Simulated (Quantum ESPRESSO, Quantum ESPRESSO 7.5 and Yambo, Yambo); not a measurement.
## Quasiparticle gap of Ti2CO2 (MXene monolayer) in Yambo

How does a plane-wave GW calculation on Ti2CO2 (MXene monolayer) run from the first input to the gap?

Calculated with Quantum ESPRESSO 7.5 and Yambo 5.3.0; PBE and many-body steps on it, plane waves.

## (1) Set-up

The cell holds 5 atoms: 1 C, 2 Ti and 2 O. Its edges and angles: a = 3.029 Å, b = 3.029 Å, c = 18.000 Å, α = 90.0°, β = 90.0°, γ = 120.0°. Vacuum lies along c.

The structure was relaxed with PBE. The runs that relaxed it are not among those shown.

## (2) Ground state

This step: Quantum ESPRESSO 7.5; DFT, PBE, plane waves, norm-conserving pseudopotentials.

The ground-state density comes first.

pw.in reads:

```
&control
  calculation = 'scf'
  prefix = 'x'
  outdir = 'o'
  pseudo_dir = 'pseudo'
/
&system
  ibrav = 0
  nat = 5
  ntyp = 3
  ecutwfc = 76.0
  nbnd = 26
  force_symmorphic = .true.
/
&electrons
  conv_thr = 1e-10
  electron_maxstep = 80
  mixing_beta = 0.5
/
ATOMIC_SPECIES
  C 12.011 C.upf
  Ti 47.867 Ti.upf
  O 15.999 O.upf
CELL_PARAMETERS angstrom
  3.0291313401 -0.0000000000 0.0000000000
  -1.5145656700 2.6233046919 0.0000000000
  0.0000000000 0.0000000000 18.0000000000
ATOMIC_POSITIONS crystal
  C 0.0000000000 0.0000000000 0.5000000000
  Ti 0.3333333333 0.6666666667 0.5725987754
  Ti 0.6666666667 0.3333333333 0.4274012246
  O 0.6666666667 0.3333333333 0.6228030389
  O 0.3333333333 0.6666666667 0.3771969611
K_POINTS automatic
  12 12 1 0 0 0
```

Run with:

```bash
$ OMP_NUM_THREADS=1 mpirun -n 4 pw.x -nk 4 -in pw.in > pw.out
```

The log of the run:

```text
Program PWSCF v.7.5 starts

     This program is part of the open-source Quantum ESPRESSO suite
     for quantum simulation of materials; please cite
         "P. Giannozzi et al., J. Phys.:Condens. Matter 21 395502 (2009);
         "P. Giannozzi et al., J. Phys.:Condens. Matter 29 465901 (2017);
         "P. Giannozzi et al., J. Chem. Phys. 152 154105 (2020);
     in publications or presentations arising from this work. More details at
     Message from routine setup:
     using ibrav=0 with symmetry is DISCOURAGED, use correct ibrav instead

     G-vector sticks info

     bravais-lattice index     =            0
     lattice parameter (alat)  =       5.7242  a.u.
     unit-cell volume          =     965.2414 (a.u.)^3
     number of atoms/cell      =            5
     number of atomic types    =            3
     number of electrons       =        40.00
     number of Kohn-Sham states=           26
     kinetic-energy cutoff     =      76.0000  Ry
     charge density cutoff     =     304.0000  Ry
     scf convergence threshold =      1.0E-10
     mixing beta               =       0.5000
     number of iterations used =            8  plain     mixing
     Exchange-correlation= PBE
                           (   1   4   3   4   0   0   0)

     celldm(1)=   5.724229  celldm(2)=   0.000000  celldm(3)=   0.000000
     celldm(4)=   0.000000  celldm(5)=   0.000000  celldm(6)=   0.000000

     crystal axes: (cart. coord. in units of alat)
               a(1) = (   1.000000  -0.000000   0.000000 )
               a(2) = (  -0.500000   0.866025   0.000000 )
               a(3) = (   0.000000   0.000000   5.942298 )

     reciprocal axes: (cart. coord. in units 2 pi/alat)
               b(1) = (  1.000000  0.577350 -0.000000 )
               b(2) = (  0.000000  1.154701 -0.000000 )
               b(3) = ( -0.000000 -0.000000  0.168285 )
     Pseudo is Norm-conserving + core correction, Zval =  4.0
     Generated using ONCVPSP code by D. R. Hamann
     Using radial grid of 1248 points,  4 beta functions with:
     Pseudo is Norm-conserving + core correction, Zval = 12.0
     Generated using ONCVPSP code by D. R. Hamann
     Using radial grid of 1586 points,  6 beta functions with:
     Pseudo is Norm-conserving + core correction, Zval =  6.0
     Generated using ONCVPSP code by D. R. Hamann
     Using radial grid of  936 points,  5 beta functions with:
     C                 4.00    12.01100     C ( 1.00)
     Ti               12.00    47.86700     Ti( 1.00)
     O                 6.00    15.99900     O ( 1.00)

     12 Sym. Ops., with inversion, found

   Cartesian axes

     site n.     atom                  positions (alat units)
         1        C      tau(   1) = (   0.0000000   0.0000000   2.9711488  )
         2        Ti     tau(   2) = (  -0.0000000   0.5773503   3.4025523  )
         3        Ti     tau(   3) = (   0.5000000   0.2886751   2.5397453  )
         4        O      tau(   4) = (   0.5000000   0.2886751   3.7008810  )
         5        O      tau(   5) = (  -0.0000000   0.5773503   2.2414166  )

     number of k points=    19
                       cart. coord. in units 2pi/alat
        k(    1) = (   0.0000000   0.0000000   0.0000000), wk =   0.0138889
        k(    2) = (   0.0000000   0.0962250   0.0000000), wk =   0.0833333
        k(    3) = (   0.0000000   0.1924501   0.0000000), wk =   0.0833333
        k(    4) = (   0.0000000   0.2886751   0.0000000), wk =   0.0833333
        k(    5) = (   0.0000000   0.3849002   0.0000000), wk =   0.0833333
        k(    6) = (   0.0000000   0.4811252   0.0000000), wk =   0.0833333
        k(    7) = (   0.0000000  -0.5773503   0.0000000), wk =   0.0416667
        k(    8) = (   0.0833333   0.1443376   0.0000000), wk =   0.0833333
        k(    9) = (   0.0833333   0.2405626   0.0000000), wk =   0.1666667
        k(   10) = (   0.0833333   0.3367877   0.0000000), wk =   0.1666667
     [... 7 further rows ...]
        k(   18) = (   0.2500000   0.5292377   0.0000000), wk =   0.1666667
        k(   19) = (   0.3333333   0.5773503   0.0000000), wk =   0.0277778

     Dense  grid:    86337 G-vectors     FFT dimensions: (  32,  32, 192)

     Initial potential from superposition of free atoms

     starting charge      39.9968, renormalised to      40.0000
     Starting wfcs are   32 randomized atomic wfcs

     per-process dynamical memory:    76.8 Mb

     Self-consistent Calculation

     iteration #  1     ecut=    76.00 Ry     beta= 0.50

     total energy              =    -315.10534272 Ry
     estimated scf accuracy    <       2.28581606 Ry

     iteration #  2     ecut=    76.00 Ry     beta= 0.50

     total energy              =    -315.01213040 Ry
     estimated scf accuracy    <       5.51782656 Ry

     iteration #  3     ecut=    76.00 Ry     beta= 0.50

     total energy              =    -315.99790186 Ry
     estimated scf accuracy    <       0.26768332 Ry

     iteration #  4     ecut=    76.00 Ry     beta= 0.50

     total energy              =    -316.05259564 Ry
     estimated scf accuracy    <       0.14898031 Ry

     iteration #  5     ecut=    76.00 Ry     beta= 0.50

     total energy              =    -316.03304732 Ry
     estimated scf accuracy    <       0.05432007 Ry

     iteration #  6     ecut=    76.00 Ry     beta= 0.50

     total energy              =    -316.05661722 Ry
     estimated scf accuracy    <       0.03790251 Ry

     iteration #  7     ecut=    76.00 Ry     beta= 0.50

     total energy              =    -316.05279971 Ry
     estimated scf accuracy    <       0.02218493 Ry

     iteration #  8     ecut=    76.00 Ry     beta= 0.50

     total energy              =    -316.05329062 Ry
     estimated scf accuracy    <       0.00490185 Ry

     iteration #  9     ecut=    76.00 Ry     beta= 0.50

     total energy              =    -316.05397681 Ry
     estimated scf accuracy    <       0.00029648 Ry

     iteration # 10     ecut=    76.00 Ry     beta= 0.50

     total energy              =    -316.05412850 Ry
     estimated scf accuracy    <       0.00004555 Ry

[...]
total energy              =    -316.05412990 Ry
[...]
iteration # 16     ecut=    76.00 Ry     beta= 0.50

     total energy              =    -316.05412990 Ry
     estimated scf accuracy    <          5.2E-09 Ry

     iteration # 17     ecut=    76.00 Ry     beta= 0.50

     total energy              =    -316.05412990 Ry
     estimated scf accuracy    <          3.3E-10 Ry

     iteration # 18     ecut=    76.00 Ry     beta= 0.50

     total energy              =    -316.05412990 Ry
     estimated scf accuracy    <          5.0E-10 Ry

     iteration # 19     ecut=    76.00 Ry     beta= 0.50

     total energy              =    -316.05412990 Ry
     estimated scf accuracy    <          1.2E-10 Ry

     iteration # 20     ecut=    76.00 Ry     beta= 0.50

     End of self-consistent calculation

          k = 0.0000 0.0000 0.0000 ( 10733 PWs)   bands (ev):

   -56.9179 -56.8922 -33.2851 -33.0936 -32.9775 -32.9775 -32.9619 -32.9619
   -18.0579 -17.9765 -10.2613  -5.0778  -4.2624  -4.2624  -3.9146  -3.9146
    -3.6885  -0.3365   0.7887   0.7887   1.4387   1.4387   2.2502   2.2502
     2.3199   3.6850

          k = 0.0000 0.0962 0.0000 ( 10711 PWs)   bands (ev):

   -56.9136 -56.8887 -33.2756 -33.0985 -33.0034 -32.9943 -32.9856 -32.9671
   -18.0157 -17.9430 -10.2261  -5.0020  -4.3520  -4.2071  -4.0604  -3.8801
    -3.5187  -0.2227   0.0476   0.3226   1.6337   1.8937   2.1580   2.2867
     2.6687   3.6281

          k = 0.0000 0.1925 0.0000 ( 10750 PWs)   bands (ev):

   -56.9017 -56.8790 -33.2491 -33.1422 -33.0864 -33.0388 -33.0067 -32.9820
   -17.9063 -17.8550 -10.1077  -4.8615  -4.4356  -4.2842  -4.0627  -3.7935
    -3.2198  -1.1071  -0.2421  -0.1992   1.4890   2.1346   2.4226   2.7087
     3.0450   3.5285

          k = 0.0000 0.2887 0.0000 ( 10780 PWs)   bands (ev):

     [... further k-points ...]

     highest occupied, lowest unoccupied level (ev):     0.7887    1.1335

!    total energy              =    -316.05412990 Ry
     estimated scf accuracy    <          4.3E-12 Ry

     The total energy is the sum of the following terms:
     one-electron contribution =   -1972.69235017 Ry
     hartree contribution      =     989.13341650 Ry
     xc contribution           =     -55.86540134 Ry
     ewald contribution        =     723.37020510 Ry

     convergence has been achieved in  20 iterations

     XML data file, charge density, pseudopotentials, collected wavefunctions

=------------------------------------------------------------------------------=
   JOB DONE.
=------------------------------------------------------------------------------=
```

Run time: 41 s. Hardware: 4 MPI ranks of Arm Neoverse V1, shared host; peak memory 0.53 GiB; 2.7 min of CPU time.

This step gave:

| Property | Result |
| --- | --- |
| total energy | -4300.1355 eV |
| gap | 0.3448 eV |
| k of the valence top | 0, 0, 0 |
| k of the conduction bottom | 0, -0.5, 0 |
| least direct gap | 0.6500 eV |

The gap is indirect, with the least direct gap 0.31 eV higher.

## (3) Bands along the symmetry lines

The cheap functional maps the bands first; the places of the edges decide which points the dearer methods must see.

pw.in: that of step 2 with these lines changed.

```diff
@@ -1,3 +1,3 @@
 &control
-  calculation = 'scf'
+  calculation = 'bands'
   prefix = 'x'
@@ -15,5 +15,6 @@
 &electrons
-  conv_thr = 1e-10
+  conv_thr = 1e-9
   electron_maxstep = 80
-  mixing_beta = 0.5
+  diago_full_acc = .true.
+  diago_thr_init = 5e-6
 /
@@ -33,3 +34,28 @@
   O 0.3333333333 0.6666666667 0.3771969611
-K_POINTS automatic
-  12 12 1 0 0 0
+K_POINTS crystal
+  25
+  0.00000000 0.00000000 0.00000000 1
+  0.06250000 0.00000000 0.00000000 1
+  0.12500000 0.00000000 0.00000000 1
+  0.18750000 0.00000000 0.00000000 1
+  0.25000000 0.00000000 0.00000000 1
+  0.31250000 0.00000000 0.00000000 1
+  0.37500000 0.00000000 0.00000000 1
+  0.43750000 0.00000000 0.00000000 1
+  0.50000000 0.00000000 0.00000000 1
+  0.47916667 0.04166667 0.00000000 1
+  0.45833333 0.08333333 0.00000000 1
+  0.43750000 0.12500000 0.00000000 1
+  0.41666666 0.16666666 0.00000000 1
+  0.39583333 0.20833333 0.00000000 1
+  0.37500000 0.25000000 0.00000000 1
+  0.35416666 0.29166666 0.00000000 1
+  0.33333333 0.33333333 0.00000000 1
+  0.29166666 0.29166666 0.00000000 1
+  0.25000000 0.25000000 0.00000000 1
+  0.20833333 0.20833333 0.00000000 1
+  0.16666666 0.16666666 0.00000000 1
+  0.12500000 0.12500000 0.00000000 1
+  0.08333333 0.08333333 0.00000000 1
+  0.04166667 0.04166667 0.00000000 1
+  0.00000000 0.00000000 0.00000000 1
```

The log of the run:

```text
[banner, memory and clock lines left out]
Program PWSCF v.7.5 starts

     Atomic positions and unit cell read from directory:
     o/x.save/

     Message from routine setup:
     using ibrav=0 with symmetry is DISCOURAGED, use correct ibrav instead

     G-vector sticks info

     bravais-lattice index     =            0
     lattice parameter (alat)  =       5.7242  a.u.
     unit-cell volume          =     965.2414 (a.u.)^3
     number of atoms/cell      =            5
     number of atomic types    =            3
     number of electrons       =        40.00
     number of Kohn-Sham states=           26
     kinetic-energy cutoff     =      76.0000  Ry
     charge density cutoff     =     304.0000  Ry
     Exchange-correlation= PBE
                           (   1   4   3   4   0   0   0)

     celldm(1)=   5.724229  celldm(2)=   0.000000  celldm(3)=   0.000000
     celldm(4)=   0.000000  celldm(5)=   0.000000  celldm(6)=   0.000000

     crystal axes: (cart. coord. in units of alat)
               a(1) = (   1.000000  -0.000000   0.000000 )
               a(2) = (  -0.500000   0.866025   0.000000 )
               a(3) = (   0.000000   0.000000   5.942298 )

     reciprocal axes: (cart. coord. in units 2 pi/alat)
               b(1) = (  1.000000  0.577350 -0.000000 )
               b(2) = (  0.000000  1.154701 -0.000000 )
               b(3) = ( -0.000000 -0.000000  0.168285 )
     Pseudo is Norm-conserving + core correction, Zval =  4.0
     Generated using ONCVPSP code by D. R. Hamann
     Using radial grid of 1248 points,  4 beta functions with:
     Pseudo is Norm-conserving + core correction, Zval = 12.0
     Generated using ONCVPSP code by D. R. Hamann
     Using radial grid of 1586 points,  6 beta functions with:
     Pseudo is Norm-conserving + core correction, Zval =  6.0
     Generated using ONCVPSP code by D. R. Hamann
     Using radial grid of  936 points,  5 beta functions with:
     C                 4.00    12.01100     C ( 1.00)
     Ti               12.00    47.86700     Ti( 1.00)
     O                 6.00    15.99900     O ( 1.00)

     12 Sym. Ops., with inversion, found

   Cartesian axes

     site n.     atom                  positions (alat units)
         1        C      tau(   1) = (   0.0000000   0.0000000   2.9711488  )
         2        Ti     tau(   2) = (  -0.0000000   0.5773503   3.4025523  )
         3        Ti     tau(   3) = (   0.5000000   0.2886751   2.5397453  )
         4        O      tau(   4) = (   0.5000000   0.2886751   3.7008810  )
         5        O      tau(   5) = (  -0.0000000   0.5773503   2.2414166  )

     number of k points=    25
                       cart. coord. in units 2pi/alat
        k(    1) = (   0.0000000   0.0000000   0.0000000), wk =   0.0800000
        k(    2) = (   0.0625000   0.0360844   0.0000000), wk =   0.0800000
        k(    3) = (   0.1250000   0.0721688   0.0000000), wk =   0.0800000
[...]
[... 13 further rows ...]
        k(   24) = (   0.0416667   0.0721688   0.0000000), wk =   0.0800000
        k(   25) = (   0.0000000   0.0000000   0.0000000), wk =   0.0800000

     Dense  grid:    86337 G-vectors     FFT dimensions: (  32,  32, 192)

     The potential is recalculated from file :
     o/x.save/charge-density

     Starting wfcs are   32 randomized atomic wfcs

     Band Structure Calculation

     End of band structure calculation

          k = 0.0000 0.0000 0.0000 ( 10733 PWs)   bands (ev):

   -56.9179 -56.8922 -33.2851 -33.0936 -32.9775 -32.9775 -32.9619 -32.9619
   -18.0579 -17.9765 -10.2613  -5.0778  -4.2624  -4.2624  -3.9146  -3.9146
    -3.6885  -0.3365   0.7887   0.7887   1.4387   1.4387   2.2502   2.2502
     2.3199   3.6850

          k = 0.0625 0.0361 0.0000 ( 10707 PWs)   bands (ev):

[...]
2.5686   3.6512

          k = 0.1250 0.0722 0.0000 ( 10720 PWs)   bands (ev):

[...]
2.8667   3.5767

[...]
k = 0.0417 0.0722 0.0000 ( 10708 PWs)   bands (ev):

[...]
2.6148   3.6411

          k = 0.0000 0.0000 0.0000 ( 10733 PWs)   bands (ev):

[...]
-18.0579 -17.9765 -10.2613  -5.0778  -4.2623  -4.2623  -3.9146  -3.9146
    -3.6885  -0.3365   0.7887   0.7887   1.4387   1.4387   2.2502   2.2502
     2.3199   3.6850

     XML data file, pseudopotentials, collected wavefunctions
```

Wall time 9.1 s (4 MPI ranks); peak memory 0.4 GiB.

Numbers from this step:

```
gap                        : 0.3448 eV
k of the valence top       : 0, 0, 0
k of the conduction bottom : 0.5, 0, 0
least direct gap           : 0.6500 eV
```

The gap is 0.345 eV, as in the run before at this level.

Electronic bands along the path, in eV, zero at the top of the highest filled band:

| point | band 17 | band 18 | band 19 | band 20 | band 21 | band 22 | band 23 | band 24 |
| --- | --- | --- | --- | --- | --- | --- | --- | --- |
| Γ | -4.48 | -1.13 | 0.00 | 0.00 | 0.65 | 0.65 | 1.46 | 1.46 |
| halfway | -3.93 | -2.82 | -1.41 | -1.38 | 0.60 | 1.46 | 1.79 | 2.36 |
| M | -4.06 | -3.51 | -1.87 | -1.53 | 0.34 | 1.59 | 2.18 | 2.19 |
| halfway | -4.13 | -3.36 | -2.45 | -2.16 | 0.88 | 1.59 | 1.85 | 2.32 |
| K | -4.10 | -3.12 | -2.81 | -2.81 | 1.15 | 1.57 | 1.57 | 2.37 |
| halfway | -3.93 | -2.83 | -2.11 | -1.55 | 0.78 | 1.65 | 1.88 | 2.19 |
| Γ | -4.48 | -1.13 | 0.00 | 0.00 | 0.65 | 0.65 | 1.46 | 1.46 |

(Continued in part 2 of 3.)

[Paths, hosts, dates, memory and timing lines, banners, echoed tables and standing remarks are left out of the program output.]

[Logs are printed without paths, hosts, clocks, repeated set-up lines and the standing remarks that a program may print on its own settings, such as how far it seeks lower states.]

[Runs of the session that timed out or met a known fault of the program may be left out.]

[Hosts, paths, dates, database ids (printed as entryN), source tags and the programs' standing remarks are cut or masked in the printed files.]
